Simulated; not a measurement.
# Simulated STM of Pd(110)-(3x1)-P, shortbridge site, part 3 of 3

Aim: Tersoff-Hamann images and vacuum spectra of Pd(110)-(3x1)-P, shortbridge site.

Plane-wave DFT, PBE, built-in PAW (the session's first sound run).

So far, work function, upper face (eV): step 2 (relaxing the slab) 4.88; step 3 (band densities for the images) 4.87.

## Step 4: The same run with other settings

Level of this step: plane-wave DFT, PBE, built-in PAW; Tersoff-Hamann images.

A run with a changed input: it repeats the earlier run that gave the images with kpoints.mp_grid.grid from [16, 8, 1] to [4, 2, 1]; its output block differs too.

input.yaml reads:

```yaml
crystal:
  lattice:
    - [3.89, 0.0, 0.0]
    - [0.0, 8.2519361364, 0.0]
    - [0.0, 0.0, 24.599421235]
  atoms:
    - { symbol: Pd, position: [0.0, 1.7e-09, 0.3455365847] }
    - { symbol: Pd, position: [0.0, 0.3333333317, 0.3455365847] }
    - { symbol: Pd, position: [0.0, 0.6666666667, 0.3455365847] }
    - { symbol: Pd, position: [0.5, 0.1666666667, 0.4014453265] }
    - { symbol: Pd, position: [0.5, 0.5000000017, 0.4014453265] }
    - { symbol: Pd, position: [0.5, 0.8333333317, 0.4014453265] }
    - { symbol: Pd, position: [0.0, -0.000220152, 0.4596324625] }
    - { symbol: Pd, position: [0.0, 0.3335534853, 0.4596324625] }
    - { symbol: Pd, position: [0.0, 0.6666666667, 0.4588537262] }
    - { symbol: Pd, position: [0.5, 0.1666666667, 0.5177442226] }
    - { symbol: Pd, position: [0.5, 0.5008443416, 0.5186879484] }
    - { symbol: Pd, position: [0.5, 0.8324889917, 0.5186879484] }
    - { symbol: Pd, position: [0.0, -0.0066601463, 0.5737240353] }
    - { symbol: Pd, position: [0.0, 0.3399934796, 0.5737240353] }
    - { symbol: Pd, position: [0.0, 0.6666666667, 0.5727416855] }
    - { symbol: P, position: [0.0, 0.1666666667, 0.6390704363] }
kpoints:
  mp_grid: { grid: [4, 2, 1] }
hamiltonian:
  xc: pbe
scf:
  occupations: { method: fermi_dirac, width: 0.05 }
  convergence: { dr2_threshold: 1.0e-09 }
  n_extra_bands: 31
efield:
  axis: 3
  dipole_correction: true
  ramp_position: 0.97
  ramp_width: 0.06
output:
  band_densities: [{ e_range: [-1.0, 0] }, { e_range: [0, 1.0] }]
  write_potential: true
  write_density: true
  volumetric_format: npy
```

Run with:

```
> dft run input.yaml --threads 4 --pin off --max-ram 12288MiB --backend cpu --events-out ev --progress --plain --runs-dir out
```

Numbers of over 12 decimals in the logs are rounded to 6 here.

Output:

```text
[...]
Crystal: 16 atoms, lattice volume = 789.642 Å³
Basis set: ecut = 420 eV, 15493 PW (Γ)
Bands: 169, of which v1, the nominal top of the filled ones, is band 138 counted from 1 (137 counted from 0)
Symmetry: 4 space group operations
[...]
k-points: 6 of 8
[...]
SCF iter   1: F=—  HF=-105342.940669 eV  |F-HF|=—  |Δ(HF+E_count)|=         —  Δρ=5.97e-3  dr2=4.82e-1  ethr=1.77e-3  p=-0.023 e·Å  D=-5.16e-3 V/Å  ΔV_dip=0.13 eV  dr2_dipole=1.05e-2  V_vac-E_F(+/−)=4.76/4.64 eV  ⟨swp⟩=8.0  Hψ=4595  notcnv=0  defer=43
[...]
SCF iter  14: F=-105342.918516 eV  HF=-105342.918516 eV  |F-HF|=2.01e-9  |Δ(HF+E_count)|=   1.34e-8  Δρ=2.01e-7  dr2=7.97e-10  ethr=1.00e-12  p=-0.018 e·Å  D=-4.19e-3 V/Å  ΔV_dip=0.10 eV  dr2_dipole=2.54e-11  V_vac-E_F(+/−)=4.84/4.74 eV  ⟨swp⟩=16.8  Hψ=4744  notcnv=0
SCF 1 converged in 14 iterations: F = -105342.918516 eV  dr2 = 7.97e-10
[...]
SCF converged after 14 iterations
Free energy (F): -105342.918516 eV
[...]
Internal energy: -105342.697230 eV  (E = F + TS)
E sigma→0 (E₀):  -105342.807873 eV
Entropy (-TS):   -0.221286 eV (-13.830 meV/atom)
Fermi energy:    2.377643 eV
Dipole field:    D = -0.004188 V/Å  (p = -0.018278 e·Å, saw-weighted, corrected)
Work function:   Φ+ = 4.8420 eV   Φ− = 4.7389 eV
[...]
--- Band table (eV; the first three rows and the last of 6) ---
  k-point 0: bands = [... 134 lower, 2.1761, 2.2235, 2.2514, 2.3957, 2.4845, 2.4897, 2.4998, 2.5521, ... 27 higher]
  k-point 1: bands = [... 134 lower, 2.2236, 2.3428, 2.4044, 2.5076, 2.5210, 2.5760, 2.5880, 2.7457, ... 27 higher]
  k-point 2: bands = [... 134 lower, 2.0650, 2.1511, 2.2415, 2.2505, 2.3385, 2.4368, 2.5874, 2.7035, ... 27 higher]
  k-point 5: bands = [... 134 lower, 2.3774, 2.4014, 2.4345, 2.4386, 2.5712, 2.7396, 2.8806, 3.1056, ... 27 higher]
--- Band densities, each state counted as filled ---
  window                                       electrons  max residual (eV)  cut levels
  e_range: [-1, 0]                             34.500000             2.2e-6           0
  e_range: [0, 1]                              11.500000             4.0e-4           0
```

The job ended after 22 s (4 threads of Intel Xeon Platinum 8488C (Sapphire Rapids), shared host; peak memory 2.4 GiB).

| quantity | this run | earlier run | difference |
| --- | --- | --- | --- |
| work function, upper face (eV) | 4.842 | 4.870 | -0.028 |
| work function, lower face (eV) | 4.739 | 4.765 | -0.026 |
| dipole along the normal (e·Å) | -0.01828 | -0.01860 | 3.2e-4 |
| decay constant at -1 V (Å⁻¹) | 1.320 | 1.311 | 0.0091 |
| decay constant at +1 V (Å⁻¹) | 1.200 | 1.196 | 0.0043 |

What moves beyond 0.01 in its unit (for the dipole 0.5 % and 5e-5 e·Å): dipole along the normal (+0.000323 e·Å), work function, upper face (-0.028 eV) and work function, lower face (-0.0262 eV).

The change shows in the results, which are not taken further.

## Step 5: The same run with other settings

This step: plane-wave DFT, PBE, built-in PAW; Tersoff-Hamann images, but for the change named below.

Another changed input: it repeats the earlier run that gave the images with scf.occupations.method from fermi_dirac to cold, scf.occupations.width from 0.05 to 0.3, scf.algorithm to density_mixing and magnetization to spin_polarized: true; its output block differs too.

input.yaml reads:

```yaml
crystal:
  lattice:
    - [3.89, 0.0, 0.0]
    - [0.0, 8.2519361364, 0.0]
    - [0.0, 0.0, 24.599421235]
  atoms:
    - { symbol: Pd, position: [0.0, 1.7e-09, 0.3455365847], spin: 0.2 }
    - { symbol: Pd, position: [0.0, 0.3333333317, 0.3455365847], spin: 0.2 }
    - { symbol: Pd, position: [0.0, 0.6666666667, 0.3455365847], spin: 0.2 }
    - { symbol: Pd, position: [0.5, 0.1666666667, 0.4014453265], spin: 0.2 }
    - { symbol: Pd, position: [0.5, 0.5000000017, 0.4014453265], spin: 0.2 }
    - { symbol: Pd, position: [0.5, 0.8333333317, 0.4014453265], spin: 0.2 }
    - { symbol: Pd, position: [0.0, -0.000220152, 0.4596324625], spin: 0.2 }
    - { symbol: Pd, position: [0.0, 0.3335534853, 0.4596324625], spin: 0.2 }
    - { symbol: Pd, position: [0.0, 0.6666666667, 0.4588537262], spin: 0.2 }
    - { symbol: Pd, position: [0.5, 0.1666666667, 0.5177442226], spin: 0.2 }
    - { symbol: Pd, position: [0.5, 0.5008443416, 0.5186879484], spin: 0.2 }
    - { symbol: Pd, position: [0.5, 0.8324889917, 0.5186879484], spin: 0.2 }
    - { symbol: Pd, position: [0.0, -0.0066601463, 0.5737240353], spin: 0.2 }
    - { symbol: Pd, position: [0.0, 0.3399934796, 0.5737240353], spin: 0.2 }
    - { symbol: Pd, position: [0.0, 0.6666666667, 0.5727416855], spin: 0.2 }
    - { symbol: P, position: [0.0, 0.1666666667, 0.6390704363], spin: 0.2 }
kpoints:
  mp_grid: { grid: [16, 8, 1] }
hamiltonian:
  xc: pbe
scf:
  occupations: { method: cold, width: 0.3 }
  convergence: { dr2_threshold: 1.0e-09 }
  n_extra_bands: 31
  algorithm: density_mixing
efield:
  axis: 3
  dipole_correction: true
  ramp_position: 0.97
  ramp_width: 0.06
output:
  band_densities: [{ e_range: [-1.0, 0] }, { e_range: [0, 1.0] }]
  write_potential: true
  write_density: true
  volumetric_format: npy
magnetization:
  spin_polarized: true
```

Output:

```text
[...]
Crystal: 16 atoms, lattice volume = 789.642 Å³
Basis set: ecut = 420 eV, 15493 PW (Γ)
Bands: 169, of which v1, the nominal top of the filled ones, is band 138 counted from 1 (137 counted from 0)
Symmetry: 4 space group operations
k-points: 45 of 128
[...]
Starting moments: Σ|m| = 3.2 μB on 16 of 16 sites
[...]
SCF iter   1: F=—  HF=-105360.225464 eV  |F-HF|=—  |Δ(HF+E_count)|=         —  Δρ=5.00e-2 (↑5.00e-2 ↓4.55e-2)  dr2=1.21e2  dr2_m=8.23e-2  M=1.840 μB ∫|m|=1.896 μB  β_m=0.30  ethr=3.10e-3  p=-0.000 e·Å  D=-7.78e-8 V/Å  ΔV_dip=0.00 eV  dr2_dipole=3.63e0  V_vac-E_F(+/−)=2.74/2.74 eV  ⟨swp⟩=8.5  Hψ=69765  notcnv=0
[...]
spin=Collinear: LDOS preconditioning applied to the charge; magnetization (m = ρ↑ − ρ↓) channel mixes plain (no charge-response kernel on spin).
SCF iter   2: F=—  HF=-105346.303779 eV  |F-HF|=—  |Δ(HF+E_count)|=    1.39e1  S|Δr|=    0.00e0  Δρ=2.31e-2 (↑2.31e-2 ↓2.11e-2)  dr2=4.03e1  dr2_m=4.12e-2  M=1.855 μB ∫|m|=1.912 μB  β_m=0.30  ethr=3.10e-3  p=0.001 e·Å  D=2.00e-4 V/Å  ΔV_dip=-0.00 eV  dr2_dipole=1.39e0  V_vac-E_F(+/−)=3.27/3.28 eV  ⟨swp⟩=2.7  Hψ=29420  notcnv=0  defer=1550  κ⁻¹=1.0e0(r=1)
[...]
SCF iter   9: F=—  HF=-105342.660194 eV  |F-HF|=—  |Δ(HF+E_count)|=   6.51e-4  S|Δr|=    0.00e0  Δρ=6.93e-4 (↑6.93e-4 ↓6.65e-4)  dr2=1.78e-3  dr2_m=3.21e-3  M=1.298 μB ∫|m|=1.401 μB  β_m=1.20  ethr=2.16e-6  p=-0.017 e·Å  D=-3.89e-3 V/Å  ΔV_dip=0.10 eV  dr2_dipole=3.01e-4  V_vac-E_F(+/−)=4.88/4.79 eV  ⟨swp⟩=1.9  Hψ=16383  notcnv=0  defer=1596
[...]
spin-set hold released at iteration 9 (site moments contracting): the magnetisation degrees of freedom join the quasi-Newton model from the next iteration; the mixer history was flushed
SCF iter  10: F=—  HF=-105342.660740 eV  |F-HF|=—  |Δ(HF+E_count)|=   5.46e-4  S|Δr|=    0.00e0  Δρ=2.48e-4 (↑2.48e-4 ↓1.90e-4)  dr2=9.01e-4  dr2_m=2.86e-4  M=1.176 μB ∫|m|=1.289 μB  β_m=0.36  ethr=6.48e-7  p=-0.017 e·Å  D=-3.98e-3 V/Å  ΔV_dip=0.10 eV  dr2_dipole=1.67e-4  V_vac-E_F(+/−)=4.88/4.79 eV  ⟨swp⟩=1.6  Hψ=14399  notcnv=0  defer=1596
density mixer auto → msr1: a metal under ldos (density of states about μ 2.47 of a free-electron gas's, 168 screened modes)
SCF iter  11: F=—  HF=-105342.661335 eV  |F-HF|=—  |Δ(HF+E_count)|=   5.95e-4  S|Δr|=    0.00e0  Δρ=2.10e-4 (↑2.10e-4 ↓1.53e-4)  dr2=3.34e-4  dr2_m=2.20e-4  M=1.093 μB ∫|m|=1.205 μB  β_m=0.68  ethr=3.28e-7  p=-0.018 e·Å  D=-4.09e-3 V/Å  ΔV_dip=0.10 eV  dr2_dipole=5.35e-5  V_vac-E_F(+/−)=4.88/4.78 eV  ⟨swp⟩=1.5  Hψ=14333  notcnv=0  defer=1596
[...]
SCF iter  26: F=-105342.664461 eV  HF=-105342.664461 eV  |F-HF|=4.66e-10  |Δ(HF+E_count)|=   5.81e-9  S|Δr|=    0.00e0  Δρ=9.78e-8 (↑9.78e-8 ↓9.55e-8)  dr2=1.82e-10  dr2_m=3.71e-11  M=-0.000 μB ∫|m|=0.000 μB  ethr=1.00e-12  p=-0.018 e·Å  D=-4.16e-3 V/Å  ΔV_dip=0.10 eV  dr2_dipole=5.96e-12  V_vac-E_F(+/−)=4.88/4.78 eV  ⟨swp⟩=18.5  Hψ=73830  notcnv=0
SCF 1 converged in 26 iterations: F = -105342.664461 eV  dr2 = 1.82e-10
[...]
this state was not tested for a lower state beside it, because cold or Methfessel-Paxton smearing, or corrected tetrahedra, fill the levels in a way that the test cannot read (fill_not_monotonic; see scf.lower_state_search)
SCF converged after 26 iterations
Magnetization: -0.0001 μB (137.4999 up, 137.5001 down)
Absolute magnetization: 0.0001 μB (∫|ρ↑−ρ↓|, with the PAW one-centre terms)
[...]
Per-site moments (μB) at R_I (Å): [(-1.627003353643946e-5, 1.134641), (-1.6270033536221087e-5, 1.134641), (-1.8277984753398357e-5, 1.134641), (-1.2418820611260009e-5, 1.134641), (-1.592285863068564e-5, 1.134641), (-1.5922858630600252e-5, 1.134641), (-7.008813582715091e-6, 1.133919), (-7.008813582536329e-6, 1.133919), (-1.246423337238394e-5, 1.133919), (-1.6272112556319225e-6, 1.137556), (-2.095166279559259e-6, 1.120434), (-2.0951662793183883e-6, 1.120434), (-4.6818456600146335e-7, 0.887566), (-4.681845657029566e-7, 0.887566), (-2.8626675124129544e-6, 1.112015), (-8.966935171237919e-8, 0.887566)]
Free energy (F): -105342.664461 eV
[...]
Internal energy: -105342.832743 eV  (E = F + TS)
E sigma→0 (E₀):  -105342.720555 eV
Entropy (-TS):   0.168282 eV (10.518 meV/atom)
Fermi energy:    2.350837 eV
Dipole field:    D = -0.004166 V/Å  (p = -0.018182 e·Å, saw-weighted, corrected)
Work function:   Φ+ = 4.8820 eV   Φ− = 4.7795 eV
[...]
--- Band table (eV; the first three rows and the last of 90) ---
  k-point 0 ↑: bands = [... 134 lower, 2.1522, 2.1911, 2.2124, 2.3655, 2.4551, 2.4746, 2.4779, 2.5326, ... 27 higher]
  k-point 1 ↑: bands = [... 134 lower, 2.2079, 2.3501, 2.3546, 2.4136, 2.4663, 2.4798, 2.5209, 2.6197, ... 27 higher]
  k-point 2 ↑: bands = [... 134 lower, 2.2812, 2.3116, 2.3626, 2.3999, 2.4320, 2.4955, 2.5459, 2.7238, ... 27 higher]
  k-point 44 ↓: bands = [... 134 lower, 2.3384, 2.3614, 2.4027, 2.4191, 2.5488, 2.7237, 2.8746, 3.0874, ... 27 higher]
--- Band densities, each state counted as filled ---
  window                                       electrons  max residual (eV)  cut levels
  e_range: [-1, 0]                 17.562500 + 17.562500             2.8e-6           0
  e_range: [0, 1]                    5.406250 + 5.406250             4.6e-4           0
```

The job ended after 10 min (4 threads; peak memory 11 GiB).

| quantity | this run | earlier run | difference |
| --- | --- | --- | --- |
| work function, upper face (eV) | 4.882 | 4.870 | 0.012 |
| work function, lower face (eV) | 4.779 | 4.765 | 0.014 |
| dipole along the normal (e·Å) | -0.01818 | -0.01860 | 4.2e-4 |
| total moment (μB) | -1.29e-4 | 0 | -1.3e-4 |
| decay constant at -1 V (Å⁻¹) | 1.311 | 1.311 | 3.8e-5 |
| decay constant at +1 V (Å⁻¹) | 1.197 | 1.196 | 0.0015 |

What moves beyond 0.01 in its unit (for the dipole 0.5 % and 5e-5 e·Å): dipole along the normal (+0.000419 e·Å), work function, lower face (+0.0144 eV) and work function, upper face (+0.012 eV).

The change shows in the results, which are not taken further.

## Step 6: Outcome

| Item | Value |
| --- | --- |
| work function | 4.87 eV |
| filled states, sample bias -0.3 V, setpoint the mean density at 4 Å | corrugation 1.3 Å, highest over P |
| filled states, sample bias -1 V, setpoint the mean density at 4 Å | corrugation 1.3 Å, highest over P |
| filled states, sample bias -2 V, setpoint the mean density at 4 Å | corrugation 1.3 Å, highest over P |
| empty states, sample bias +0.3 V, setpoint the mean density at 4 Å | corrugation 1.1 Å, highest over P |
| empty states, sample bias +1 V, setpoint the mean density at 4 Å | corrugation 1.4 Å, highest over P |
| empty states, sample bias +2 V, setpoint the mean density at 4 Å | corrugation 1.6 Å, highest over P |

The bright spots lie over P in the filled states and over P in the empty states, with corrugations from 1.1 to 1.6 Å. Between 3 and 5 Å the density falls as exp(−2κz) with κ from 1.10 to 1.35 Å⁻¹, so the current drops by a factor of 9.1 to 15 per ångström. The Tersoff-Hamann model takes an s-wave tip and leaves out forces between tip and sample. Images nearer than 3 Å are at the edge of what it can describe. The in-plane cell was held at the value typed in, not relaxed. Spin-orbit coupling is left out, which matters for the bands of elements this heavy.

[Logs are printed without paths, hosts, clocks, repeated set-up lines and the standing remarks that a program may print on its own settings, such as how far it seeks lower states.]

[Hosts, paths, dates, database ids (printed as entryN), source tags and the programs' standing remarks are cut or masked in the printed files.]
